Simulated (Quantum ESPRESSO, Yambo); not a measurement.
Two runs on Bi (buckled honeycomb monolayer).

The cell holds 2 atoms: 2 Bi. Its edges and angles: a = 4.360 Å, b = 4.360 Å, c = 14.000 Å, α = 90.0°, β = 90.0°, γ = 120.0°. Vacuum lies along c.

```xyz
2
Lattice="4.3597 0.0000 0.0000 -2.1798 3.7756 0.0000 0.0000 0.0000 14.0000" Properties=species:S:1:pos:R:3
Bi    0.0000    2.5171    6.1400
Bi    2.1798    1.2585    7.8600
```

The structure was relaxed with PBE. The runs that relaxed it are not among those shown. Spin-orbit coupling is left out unless a run names it.

The first (Yambo, G0W0 on PBE, norm-conserving files, 6×6×1 mesh, 230 bands, screening to 142.9 eV, Godby-Needs plasmon pole) moved the gap on the mesh from 0.57 eV to 1.05 eV.

What gap does the second give (Yambo, one-shot Hartree-Fock on PBE, norm-conserving files, 6×6×1 mesh, 230 bands, static)?

4.00 eV, that is +2.95 eV from the first. Without screening, exchange opens the gap far too much.

Where an edge is built on 6p states of lead, bismuth or thallium, scalar-relativistic gaps usually stand too wide, by a few tenths to over one eV.

The many-body steps are scalar-relativistic: spin-orbit coupling is not in them.

Wall times in the study that this comes from, which may hold more runs than are used here (Bi, 2 atoms, cutoff 76 Ry), all on 8 MPI ranks of Arm Neoverse V1, shared host:

| program | run | level | k-mesh | bands | screening cutoff | frequencies | wall time |
| --- | --- | --- | --- | --- | --- | --- | --- |
| Quantum ESPRESSO's pw.x | SCF | PBE | 9×9×1 | – | – | – | 20 s |
| Quantum ESPRESSO's pw.x | states at fixed density | PBE | 6×6×1 | 469 | – | – | 2.7 min |

Each time is that of one step. Some steps read the files of earlier runs, which need not all be listed here.

[Paths, hosts, dates, memory and timing lines, banners, echoed tables and standing remarks are left out of the program output.]

[Logs are printed without paths, hosts, clocks, repeated set-up lines and the standing remarks that a program may print on its own settings, such as how far it seeks lower states.]

[Runs of the session that timed out or met a known fault of the program may be left out.]

[Hosts, paths, dates, database ids (printed as entryN), source tags and the programs' standing remarks are cut or masked in the printed files.]

[This study's Quantum ESPRESSO runs used version 7.5.]
